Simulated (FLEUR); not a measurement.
# 1 ML Fe on W(001), 2 substrate layers: a list in the functional, part 3 of 5

Aim: see how far the moments and order energies of 1 ML Fe on W(001), 2 substrate layers move with the functional, and what each set costs.

FLEUR MaX-R8.1; several functionals; all-electron FLAPW film, Dirac cores, scalar-relativistic bands.

So far, largest spin moment in the muffin-tin sphere (μB): step 2 (rung 1 (LDA (VWN)), start ferro +, LDA LAPW, FLEUR) 2.41; step 3 (rung 1 (LDA (VWN)), start antiferro q=(1/2,1/2,0) +-, LDA LAPW, FLEUR) 2.65; step 4 (rung 2 (PBE), start ferro +, PBE LAPW, FLEUR) 2.54; step 5 (rung 2 (PBE), start antiferro q=(1/2,1/2,0) +-, PBE LAPW, FLEUR) 2.79; step 6 (rung 3 (PBEsol), start ferro +, PBEsol LAPW, FLEUR) 2.53.

### Step 7. Set 3 (PBEsol), start antiferro q=(1/2,1/2,0) +-

Level of this step: PBEsol; all-electron FLAPW film, Dirac cores, scalar-relativistic bands (FLEUR).

The k list default-1 (kpts.xml, not shown) is a Γ-centred 4×8×1 mesh.

inp.xml

```
<?xml version="1.0" encoding="UTF-8" standalone="no"?>
<fleurInput fleurInputVersion="0.39">
   <comment>
      FeW2
   </comment>
   <calculationSetup>
      <cutoffs Kmax="3.6" Gmax="10.8" GmaxXC="10.8" numbands="0"/>
      <scfLoop itmax="120" minDistance="0.00002" maxIterBroyd="15" imix="Anderson" alpha="0.03" precondParam="0.0" spinf="2.0" sdNocoIR="T"/>
      <coreElectrons ctail="T" frcor="F" kcrel="0" coretail_lmax="0"/>
      <xcFunctional name="PBEs" relativisticCorrections="F"/>
      <magnetism jspins="2"/>
      <soc l_soc="F" theta="0.0" phi="0.0" spav="F"/>
      <expertModes spex="0" secvar="F"/>
      <geometryOptimization l_f="F" forcealpha="1.0" forcemix="BFGS" epsdisp="0.00001" epsforce="0.00001"/>
      <ldaU l_linMix="F" mixParam="0.05" spinf="1.0"/>
   </calculationSetup>
   <cell>
      <bzIntegration valenceElectrons="88.0" mode="hist" fermiSmearingEnergy="0.00183747">
         <kPointListSelection listName="default-1"/>
         <xi:include xmlns:xi="http://www.w3.org/2001/XInclude" href="kpts.xml"> </xi:include>
      </bzIntegration>
      <xi:include xmlns:xi="http://www.w3.org/2001/XInclude" href="sym.xml"> </xi:include>
      <filmLattice scale="1.0" dVac="11.12" dTilda="13.62">
         <bravaisMatrixFilm>
            <row-1>   11.9607947385207467     0.0000000000000000</row-1>
            <row-2>    5.9803973692603734     5.9803973692603734</row-2>
         </bravaisMatrixFilm>
         <vacuumEnergyParameters vacuum="1" spinUp="-.25" spinDown="-.25"/>
         <vacuumEnergyParameters vacuum="2" spinUp="-.25" spinDown="-.25"/>
      </filmLattice>
   </cell>
   <atomSpecies>
      <species name="Tungsten (W)" element="W" atomicNumber="74">
         <mtSphere radius="2.36" gridPoints="781" logIncrement="0.017"/>
         <atomicCutoffs lmax="8" lnonsphr="6"/>
         <electronConfig flipSpins="F">
            <coreConfig>(1s1/2) (2s1/2) (2p1/2) (2p3/2) (3s1/2) (3p1/2) (3p3/2) (4s1/2) (3d3/2) (3d5/2) (4p1/2) (4p3/2) (4d3/2) (4d5/2) (4f5/2) (4f7/2)</coreConfig>
            <valenceConfig>(5s1/2) (5p1/2) (5p3/2) (6s1/2) (5d3/2) (5d5/2)</valenceConfig>
            <stateOccupation state="(5d3/2)" spinUp="0.800000" spinDown="0.800000"/>
            <stateOccupation state="(5d5/2)" spinUp="1.200000" spinDown="1.200000"/>
         </electronConfig>
         <energyParameters s="6" p="6" d="5" f="5"/>
         <lo type="SCLO" l="0" n="5" eDeriv="0"/>
         <lo type="SCLO" l="1" n="5" eDeriv="0"/>
      </species>
      <species name="Iron (Fe) 2.800" element="Fe" atomicNumber="26">
         <mtSphere radius="2.36" gridPoints="781" logIncrement="0.016"/>
         <atomicCutoffs lmax="8" lnonsphr="6"/>
         <electronConfig flipSpins="F">
            <coreConfig>(1s1/2) (2s1/2) (2p1/2) (2p3/2)</coreConfig>
            <valenceConfig>(3s1/2) (3p1/2) (3p3/2) (4s1/2) (3d3/2) (3d5/2)</valenceConfig>
            <stateOccupation state="(3d3/2)" spinUp="1.4" spinDown="1.0"/>
            <stateOccupation state="(3d5/2)" spinUp="3.0" spinDown="0.6"/>
         </electronConfig>
         <energyParameters s="4" p="4" d="3" f="4"/>
         <lo type="SCLO" l="0" n="3" eDeriv="0"/>
         <lo type="SCLO" l="1" n="3" eDeriv="0"/>
      </species>
      <species name="Iron (Fe) -2.800" element="Fe" atomicNumber="26">
         <mtSphere radius="2.36" gridPoints="781" logIncrement="0.016"/>
         <atomicCutoffs lmax="8" lnonsphr="6"/>
         <electronConfig flipSpins="F">
            <coreConfig>(1s1/2) (2s1/2) (2p1/2) (2p3/2)</coreConfig>
            <valenceConfig>(3s1/2) (3p1/2) (3p3/2) (4s1/2) (3d3/2) (3d5/2)</valenceConfig>
            <stateOccupation state="(3d3/2)" spinUp="1.0" spinDown="1.4"/>
            <stateOccupation state="(3d5/2)" spinUp="0.6" spinDown="3.0"/>
         </electronConfig>
         <energyParameters s="4" p="4" d="3" f="4"/>
         <lo type="SCLO" l="0" n="3" eDeriv="0"/>
         <lo type="SCLO" l="1" n="3" eDeriv="0"/>
      </species>
   </atomSpecies>
   <atomGroups>
      <atomGroup species="Tungsten (W)">
         <filmPos label="                   1">.0000000000 .0000000000 -2.8012962318</filmPos>
         <force calculate="T" relaxXYZ="TTT"/>
      </atomGroup>
      <atomGroup species="Tungsten (W)">
         <filmPos label="                   2">1.000/2.000 .0000000000 -2.8012962318</filmPos>
         <force calculate="T" relaxXYZ="TTT"/>
      </atomGroup>
      <atomGroup species="Tungsten (W)">
         <filmPos label="                   3">.0000000000 1.000/2.000 .1888903342</filmPos>
         <filmPos label="                   4">1.000/2.000 1.000/2.000 .1888903342</filmPos>
         <force calculate="T" relaxXYZ="TTT"/>
      </atomGroup>
      <atomGroup species="Iron (Fe) 2.800">
         <filmPos label="                   5">.0000000000 .0000000000 2.8012962318</filmPos>
         <force calculate="T" relaxXYZ="TTT"/>
      </atomGroup>
      <atomGroup species="Iron (Fe) -2.800">
         <filmPos label="                   6">1.000/2.000 .0000000000 2.8012962318</filmPos>
         <force calculate="T" relaxXYZ="TTT"/>
      </atomGroup>
   </atomGroups>
   <output dos="F" band="F" slice="F">
      <bandDOS minEnergy="-.5*Htr" maxEnergy="0.5*Htr" sigma="0.015" storeEVData="T"/>
      <plotting iplot="0" polar="F">
         <plot TwoD="T" vec1="  1.0  0.0  0.0" vec2="  0.0  1.0  0.0" vec3="  0.0  0.0  1.0" zero="  0.0  0.0 -0.5" file="plot"/>
      </plotting>
      <moessbauerParams electricFieldGradient="F" isomerShift="F" coreHyperfine="F" valenceHyperfine="F"/>
   </output>
</fleurInput>
```

crystal.txt

```
FeW2
&input film=T cartesian=F /
6.32938000000  0.00000000000  0.00000000000
3.16469000000  3.16469000000  0.00000000000
0.00000000000  0.00000000000  1.00000000000
1.8897261246
1.0 1.0 1.0

6
74 0.00000000000  0.00000000000  -2.80129623184
74 0.50000000000  0.00000000000  -2.80129623184
74 0.00000000000  0.50000000000  0.18889033415
74 0.50000000000  0.50000000000  0.18889033415
26 0.00000000000  0.00000000000  2.80129623184 : 2.800
26 0.50000000000  0.00000000000  2.80129623184 : -2.800

&kpt div1=4 div2=8 div3=1 gamma=T /
```

Run with:

```bash
$ OMP_NUM_THREADS=1 inpgen -f crystal.txt > inpgen.log  # inp.xml is then edited as shown
$ OMP_NUM_THREADS=1 mpirun -n 4 fleur_MPI > fleur.log
```

The program printed:

```text
[banner, memory and clock lines left out]
Welcome to FLEUR        (www.flapw.de)
      MaX-Release 8.1          (www.max-centre.eu)

 ========== k-point set info ==========
 Selected k-point list: default-1
 k-point list type: mesh
 0 x 0 x 0
 Number of k points: 16

 [... set-up left out ...]
 Iteration:     1   Distance:      14.96930273 me/bohr^3
 Iteration:     2   Distance:      13.68291682 me/bohr^3
 Iteration:     3   Distance:      12.57439873 me/bohr^3
 Iteration:     4   Distance:      10.87809716 me/bohr^3
 Iteration:     5   Distance:       7.88715587 me/bohr^3
[...]
<sumOfEigenvalues value="   -41236.6554421153">
               <coreElectrons value="-41127.9644301627"/>
               <valenceElectrons value="-108.6910119526"/>
            </sumOfEigenvalues>
         [... left out ...]
            <freeEnergy value="-67188.5465240662"/>
            <extrapolationTo0K value="-67188.5453781126"/>
         </totalEnergy>
         <densityConvergence units="me/bohr^3">
            <chargeDensity spin="1" distance="0.0000079862"/>
            <chargeDensity spin="2" distance="0.0000082047"/>
            <overallChargeDensity distance="0.0000141134"/>
            <spinDensity distance="0.0000079376"/>
         </densityConvergence>
      </iteration>
```

It took 4.9 min on 4 MPI ranks of Arm Neoverse V2, shared host; peak memory 0.68 GiB.

Read from the output:

| Quantity | Value |
| --- | --- |
| free energy | -1828293.4908 eV |
| program's band gap on this mesh (in a metal only a level spacing) | 0 eV |
| magnetization | 0 μB |
| final state | antiferromagnetic |
| largest moment | 2.777 μB |

This start lies -161.8 meV a seeded atom from the first, a change of -4.0 meV since set 2; its largest moment is 2.78 μB.

### Step 8. Set 4 (revPBE), start ferro +

The k list default-1 (kpts.xml, not shown) is a Γ-centred 8×8×1 mesh.

inp.xml, as its differences from that of step 7:

```diff
@@ -9,3 +9,3 @@
       <coreElectrons ctail="T" frcor="F" kcrel="0" coretail_lmax="0"/>
-      <xcFunctional name="PBEs" relativisticCorrections="F"/>
+      <xcFunctional name="rpbe" relativisticCorrections="F"/>
       <magnetism jspins="2"/>
@@ -17,3 +17,3 @@
    <cell>
-      <bzIntegration valenceElectrons="88.0" mode="hist" fermiSmearingEnergy="0.00183747">
+      <bzIntegration valenceElectrons="44.0" mode="hist" fermiSmearingEnergy="0.00183747">
          <kPointListSelection listName="default-1"/>
@@ -24,4 +24,4 @@
          <bravaisMatrixFilm>
-            <row-1>   11.9607947385207467     0.0000000000000000</row-1>
-            <row-2>    5.9803973692603734     5.9803973692603734</row-2>
+            <row-1>    5.9803973692603734     0.0000000000000000</row-1>
+            <row-2>    0.0000000000000000     5.9803973692603734</row-2>
          </bravaisMatrixFilm>
@@ -58,15 +58,2 @@
       </species>
-      <species name="Iron (Fe) -2.800" element="Fe" atomicNumber="26">
-         <mtSphere radius="2.36" gridPoints="781" logIncrement="0.016"/>
-         <atomicCutoffs lmax="8" lnonsphr="6"/>
-         <electronConfig flipSpins="F">
-            <coreConfig>(1s1/2) (2s1/2) (2p1/2) (2p3/2)</coreConfig>
-            <valenceConfig>(3s1/2) (3p1/2) (3p3/2) (4s1/2) (3d3/2) (3d5/2)</valenceConfig>
-            <stateOccupation state="(3d3/2)" spinUp="1.0" spinDown="1.4"/>
-            <stateOccupation state="(3d5/2)" spinUp="0.6" spinDown="3.0"/>
-         </electronConfig>
-         <energyParameters s="4" p="4" d="3" f="4"/>
-         <lo type="SCLO" l="0" n="3" eDeriv="0"/>
-         <lo type="SCLO" l="1" n="3" eDeriv="0"/>
-      </species>
    </atomSpecies>
@@ -78,8 +65,3 @@
       <atomGroup species="Tungsten (W)">
-         <filmPos label="                   2">1.000/2.000 .0000000000 -2.8012962318</filmPos>
-         <force calculate="T" relaxXYZ="TTT"/>
-      </atomGroup>
-      <atomGroup species="Tungsten (W)">
-         <filmPos label="                   3">.0000000000 1.000/2.000 .1888903342</filmPos>
-         <filmPos label="                   4">1.000/2.000 1.000/2.000 .1888903342</filmPos>
+         <filmPos label="                   2">1.000/2.000 1.000/2.000 .1888903342</filmPos>
          <force calculate="T" relaxXYZ="TTT"/>
@@ -87,7 +69,3 @@
       <atomGroup species="Iron (Fe) 2.800">
-         <filmPos label="                   5">.0000000000 .0000000000 2.8012962318</filmPos>
-         <force calculate="T" relaxXYZ="TTT"/>
-      </atomGroup>
-      <atomGroup species="Iron (Fe) -2.800">
-         <filmPos label="                   6">1.000/2.000 .0000000000 2.8012962318</filmPos>
+         <filmPos label="                   3">.0000000000 .0000000000 2.8012962318</filmPos>
          <force calculate="T" relaxXYZ="TTT"/>
```

crystal.txt

```
FeW2
&input film=T cartesian=F /
3.16469000000  0.00000000000  0.00000000000
0.00000000000  3.16469000000  0.00000000000
0.00000000000  0.00000000000  1.00000000000
1.8897261246
1.0 1.0 1.0

3
74 0.00000000000  0.00000000000  -2.80129623184
74 0.50000000000  0.50000000000  0.18889033415
26 0.00000000000  0.00000000000  2.80129623184 : 2.800

&kpt div1=8 div2=8 div3=1 gamma=T /
```

The program printed:

```text
[banner, memory and clock lines left out]
Welcome to FLEUR        (www.flapw.de)
      MaX-Release 8.1          (www.max-centre.eu)

 ========== k-point set info ==========
 Selected k-point list: default-1
 k-point list type: mesh
 0 x 0 x 0
 Number of k points: 16

 [... set-up left out ...]
 Iteration:     1   Distance:      14.96868780 me/bohr^3
 Iteration:     2   Distance:      13.52625730 me/bohr^3
 Iteration:     3   Distance:      12.43933480 me/bohr^3
 Iteration:     4   Distance:      12.30235489 me/bohr^3
 Iteration:     5   Distance:      10.07091450 me/bohr^3
[...]
<sumOfEigenvalues value="   -20624.8117561734">
               <coreElectrons value="-20570.6635936594"/>
               <valenceElectrons value="-54.1481625140"/>
            </sumOfEigenvalues>
         [... left out ...]
            <freeEnergy value="-33605.7217929523"/>
            <extrapolationTo0K value="-33605.7210829422"/>
         </totalEnergy>
         <densityConvergence units="me/bohr^3">
            <chargeDensity spin="1" distance="0.0000060974"/>
            <chargeDensity spin="2" distance="0.0000169152"/>
            <overallChargeDensity distance="0.0000173147"/>
            <spinDensity distance="0.0000186228"/>
         </densityConvergence>
      </iteration>
```

The job ended after 98 s (4 MPI ranks; peak memory 0.33 GiB; 6.5 min of CPU time).

This step gave:

| Quantity | Value |
| --- | --- |
| free energy | -914458.2758 eV |
| program's band gap on this mesh (in a metal only a level spacing) | 0.04935 eV |
| magnetization | 2.996 μB |
| final state | ferromagnetic, with opposed induced moments |
| largest moment | 2.576 μB |

The largest moment moves by +0.05 μB from set 3, at 1.1 times its CPU time.

### Step 9. Set 4 (revPBE), start antiferro q=(1/2,1/2,0) +-

The k list default-1 (kpts.xml, not shown) is a Γ-centred 4×8×1 mesh.

inp.xml, as its differences from that of step 8:

```diff
@@ -17,3 +17,3 @@
    <cell>
-      <bzIntegration valenceElectrons="44.0" mode="hist" fermiSmearingEnergy="0.00183747">
+      <bzIntegration valenceElectrons="88.0" mode="hist" fermiSmearingEnergy="0.00183747">
          <kPointListSelection listName="default-1"/>
@@ -24,4 +24,4 @@
          <bravaisMatrixFilm>
-            <row-1>    5.9803973692603734     0.0000000000000000</row-1>
-            <row-2>    0.0000000000000000     5.9803973692603734</row-2>
+            <row-1>   11.9607947385207467     0.0000000000000000</row-1>
+            <row-2>    5.9803973692603734     5.9803973692603734</row-2>
          </bravaisMatrixFilm>
@@ -58,2 +58,15 @@
       </species>
+      <species name="Iron (Fe) -2.800" element="Fe" atomicNumber="26">
+         <mtSphere radius="2.36" gridPoints="781" logIncrement="0.016"/>
+         <atomicCutoffs lmax="8" lnonsphr="6"/>
+         <electronConfig flipSpins="F">
+            <coreConfig>(1s1/2) (2s1/2) (2p1/2) (2p3/2)</coreConfig>
+            <valenceConfig>(3s1/2) (3p1/2) (3p3/2) (4s1/2) (3d3/2) (3d5/2)</valenceConfig>
+            <stateOccupation state="(3d3/2)" spinUp="1.0" spinDown="1.4"/>
+            <stateOccupation state="(3d5/2)" spinUp="0.6" spinDown="3.0"/>
+         </electronConfig>
+         <energyParameters s="4" p="4" d="3" f="4"/>
+         <lo type="SCLO" l="0" n="3" eDeriv="0"/>
+         <lo type="SCLO" l="1" n="3" eDeriv="0"/>
+      </species>
    </atomSpecies>
@@ -65,3 +78,8 @@
       <atomGroup species="Tungsten (W)">
-         <filmPos label="                   2">1.000/2.000 1.000/2.000 .1888903342</filmPos>
+         <filmPos label="                   2">1.000/2.000 .0000000000 -2.8012962318</filmPos>
+         <force calculate="T" relaxXYZ="TTT"/>
+      </atomGroup>
+      <atomGroup species="Tungsten (W)">
+         <filmPos label="                   3">.0000000000 1.000/2.000 .1888903342</filmPos>
+         <filmPos label="                   4">1.000/2.000 1.000/2.000 .1888903342</filmPos>
          <force calculate="T" relaxXYZ="TTT"/>
@@ -69,3 +87,7 @@
       <atomGroup species="Iron (Fe) 2.800">
-         <filmPos label="                   3">.0000000000 .0000000000 2.8012962318</filmPos>
+         <filmPos label="                   5">.0000000000 .0000000000 2.8012962318</filmPos>
+         <force calculate="T" relaxXYZ="TTT"/>
+      </atomGroup>
+      <atomGroup species="Iron (Fe) -2.800">
+         <filmPos label="                   6">1.000/2.000 .0000000000 2.8012962318</filmPos>
          <force calculate="T" relaxXYZ="TTT"/>
```

crystal.txt

```
FeW2
&input film=T cartesian=F /
6.32938000000  0.00000000000  0.00000000000
3.16469000000  3.16469000000  0.00000000000
0.00000000000  0.00000000000  1.00000000000
1.8897261246
1.0 1.0 1.0

6
74 0.00000000000  0.00000000000  -2.80129623184
74 0.50000000000  0.00000000000  -2.80129623184
74 0.00000000000  0.50000000000  0.18889033415
74 0.50000000000  0.50000000000  0.18889033415
26 0.00000000000  0.00000000000  2.80129623184 : 2.800
26 0.50000000000  0.00000000000  2.80129623184 : -2.800

&kpt div1=4 div2=8 div3=1 gamma=T /
```

The program printed:

```text
[banner, memory and clock lines left out]
Welcome to FLEUR        (www.flapw.de)
      MaX-Release 8.1          (www.max-centre.eu)

 ========== k-point set info ==========
 Selected k-point list: default-1
 k-point list type: mesh
 0 x 0 x 0
 Number of k points: 16

 [... set-up left out ...]
 Iteration:     1   Distance:      14.80088303 me/bohr^3
 Iteration:     2   Distance:      13.62317202 me/bohr^3
 Iteration:     3   Distance:      12.52890248 me/bohr^3
 Iteration:     4   Distance:      10.92383993 me/bohr^3
 Iteration:     5   Distance:       7.79811352 me/bohr^3
[...]
<sumOfEigenvalues value="   -41248.9350926619">
               <coreElectrons value="-41140.7034996994"/>
               <valenceElectrons value="-108.2315929624"/>
            </sumOfEigenvalues>
         [... left out ...]
            <freeEnergy value="-67211.4556048921"/>
            <extrapolationTo0K value="-67211.4544667122"/>
         </totalEnergy>
         <densityConvergence units="me/bohr^3">
            <chargeDensity spin="1" distance="0.0000108811"/>
            <chargeDensity spin="2" distance="0.0000082624"/>
            <overallChargeDensity distance="0.0000146593"/>
            <spinDensity distance="0.0000125873"/>
         </densityConvergence>
      </iteration>
```

Elapsed: 5.8 min, on 4 MPI ranks; peak memory 0.69 GiB; 23 min of CPU time.

Read from the output:

| Quantity | Value |
| --- | --- |
| free energy | -1828916.8786 eV |
| program's band gap on this mesh (in a metal only a level spacing) | 0 eV |
| magnetization | 0 μB |
| final state | antiferromagnetic |
| largest moment | 2.824 μB |

This start lies -163.5 meV a seeded atom from the first, a change of -1.7 meV since set 3; its largest moment is 2.82 μB.

(Continued in part 4 of 5.)

[Logs and program files are shortened in this print: banners, set-up blocks, solver, clock and traceback lines can be left out without a mark of their own.]

[Logs are printed without paths, hosts, clocks, repeated set-up lines and the standing remarks that a program may print on its own settings, such as how far it seeks lower states.]

[Hosts, paths, dates, database ids (printed as entryN), source tags and the programs' standing remarks are cut or masked in the printed files.]

[Where a cell is said to come from a database of computed structures, the database is the Materials Project.]
